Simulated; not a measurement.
# Random alloy of the monoclinic HfO2 with Si on Hf sites line, x = 0.1562 (96 atoms): relaxation and levels of theory

Which bonds does the relaxation leave, and how do the Kohn-Sham gap, forces and pressure change with k-mesh and functional?

Calculated with an electronic-structure code: Kohn-Sham DFT, PBE, PAW (set soft_2), plane waves; cutoff 420 eV, k-mesh 2×2×2, fermi-dirac smearing of 0.025 eV.

**The cell**

The cell holds 96 atoms: 27 Hf, 5 Si and 64 O. Cell: a = 10.168 Å, b = 10.267 Å, c = 10.524 Å, α = 90.0°, β = 99.6°, γ = 90.0°. It derives from HfO2 (monoclinic HfO2 with Si on Hf sites) and SiO2, repeated 2×2×2. Monoclinic HfO2 with Si on Hf sites: 96 atoms, 5 of 32 Hf sites given to Si at random, cell and internal coordinates interpolated linearly between the end members (Vegard's rule); not relaxed, displaced by a Gaussian of 0.02 Å. Lattice constants are starting values near those of PBE.

Cell and atoms were relaxed with PBE. The walk converged after 14 steps by the program's count, with a largest force component of 0.00956 eV/Å; it began at an r.m.s. force component of 0.90 eV/Å. The edges went from 10.168, 10.267, 10.524 to 10.203, 10.139, 10.847 Å, and the volume from 11.283 to 11.550 Å³ an atom (+2.4 %).

The input of the reference single point:

```yaml
crystal:
  lattice:
    - [10.20309, 0.00739, 0.04932]
    - [0.00746, 10.13849, 0.03363]
    - [-1.71081, 0.03271, 10.71076]
  atoms:
    - { symbol: Hf, position: [0.13935, 0.03269, 0.11656] }
    - { symbol: Si, position: [0.38507, 0.26992, 0.15437] }
    - { symbol: Hf, position: [0.3711, 0.47055, 0.39023] }
    - { symbol: Hf, position: [0.13976, 0.22328, 0.36741] }
    [... 90 atom lines left out ...]
    - { symbol: O, position: [0.80424, 0.64415, 0.78925] }
    - { symbol: O, position: [0.73822, 0.88699, 0.96313] }
kpoints:
  mp_grid: { grid: [2, 2, 2] }
hamiltonian:
  xc: pbe
scf:
  occupations: { method: fermi_dirac, width: 0.025 }
output:
  forces: true
  stress: true
  populations: true
  dos:
    method: { smearing: { sigma: 0.08 } }
    de: 0.05
    projected: { site_lists: { Hf: [Hf], O: [O], Si: [Si] } }
  eigenvalues: true
  write_density: true
  write_potential: true
  volumetric_format: npy
```

**Bonds after relaxation**

Bonds by pair of elements; cutoffs follow the first minimum of g(r), held within bounds set by covalent radii, and pairs that aren't listed don't count as bonded:

| pair A-B | cutoff (Å) | bonds | mean length (Å) | spread (Å) | shortest (Å) | B about A | A about B |
| --- | --- | --- | --- | --- | --- | --- | --- |
| O-Hf | 2.98 | 189 | 2.18 | 0.175 | 1.98 | 2.95 | 7 |
| O-Si | 2.16 | 25 | 1.79 | 0.075 | 1.66 | 0.391 | 5 |

How many atoms have how many bonded neighbours:

| element | mean | 3 | 4 | 5 | 6 | 7 |
| --- | --- | --- | --- | --- | --- | --- |
| Hf | 7 | 0 | 0 | 0 | 0 | 27 |
| O | 3.34 | 42 | 22 | 0 | 0 | 0 |
| Si | 5 | 0 | 1 | 3 | 1 | 0 |

**Levels of theory**

Single points at the relaxed geometry:

| functional | k-mesh | Kohn-Sham gap (eV) | pressure (GPa) | r.m.s. force component (eV/Å) | SCF cycles | time |
| --- | --- | --- | --- | --- | --- | --- |
| PBE | 2×2×2 | 3.958 | 0.01 | 0.002 | 9 | 8 s |
| PBE | 3×3×3 | 3.961 | 0.01 | 0.002 | 9 | 14 s |
| PBE | 1×1×1 | 3.970 | 0.02 | 0.010 | 9 | 3.5 s |
| HSE06 | 1×1×1 | 5.579 | -5.83 | 0.109 | 21 | 58 s |
| r2SCAN | 2×2×2 | 4.485 | -5.75 | 0.072 | 10 | 11 s |
| PBEsol | 2×2×2 | 3.869 | -6.77 | 0.051 | 10 | 8.1 s |

The gap is that between the highest filled and lowest empty Kohn-Sham level on the run's k-points. Cutoffs: 420 eV for PBE, HSE06 and PBEsol; 500 eV for r2SCAN.

**Findings**

The relaxation changed a cell angle by 0.8°, the edge ratios by 4.3 % and moved atoms by 0.32 Å r.m.s., so the cell may have left the structure that it is named for. The Kohn-Sham gap is 3.96 eV with PBE on the 2×2×2 mesh and 3.96 eV on 3×3×3. On the 1×1×1 mesh HSE06 changes the gap by +1.61 eV against PBE. Carrying that shift over to the 3×3×3 mesh gives 3.96 + 1.61 = 5.57 eV, an estimate that takes the shift to be alike at all k-points. On the reference's mesh the gap changes with r2SCAN by +0.53 eV and PBEsol by -0.09 eV. Against the reference the pressure changes with r2SCAN by -5.8 GPa and PBEsol by -6.8 GPa; a negative change means a smaller volume than PBE would take. The denser mesh moves the energy by -0.0 meV/atom and the pressure by +0.00 GPa.

Limits: All single points share the geometry relaxed with PBE. One random arrangement of the atoms on their sites. Spin–orbit coupling is left out, which matters for the levels of the heavy elements. In some runs the program notes that the exchange threshold is loose for the stress and the SCF threshold is loose for the stress.

Wall times in the study that this comes from, which may hold more runs than are used here (Hf27Si5O64, 96 atoms), all on 1 × NVIDIA H100 80GB HBM3 with 5 threads of AMD EPYC 7R13 (Zen 3), shared host:

| run | level | k-mesh | cutoff | wall time |
| --- | --- | --- | --- | --- |
| SCF | PBE | 2×2×2 | 420 eV | 4.5 s |
| cell relaxation | PBE | 2×2×2 | 420 eV | 61 s |
| SCF and DOS | PBE | 2×2×2 | 420 eV | 8 s |
| SCF and DOS | PBE | 3×3×3 | 420 eV | 14 s |
| SCF and DOS | PBE | 1×1×1 | 420 eV | 3.5 s |
| SCF and DOS | HSE06 | 1×1×1 | 420 eV | 58 s |
| SCF and DOS | r2SCAN | 2×2×2 | 500 eV | 11 s |
| SCF and DOS | PBEsol | 2×2×2 | 420 eV | 8.1 s |

[Logs are printed without paths, hosts, clocks, repeated set-up lines and the standing remarks that a program may print on its own settings, such as how far it seeks lower states.]

[Hosts, paths, dates, database ids (printed as entryN), source tags and the programs' standing remarks are cut or masked in the printed files.]
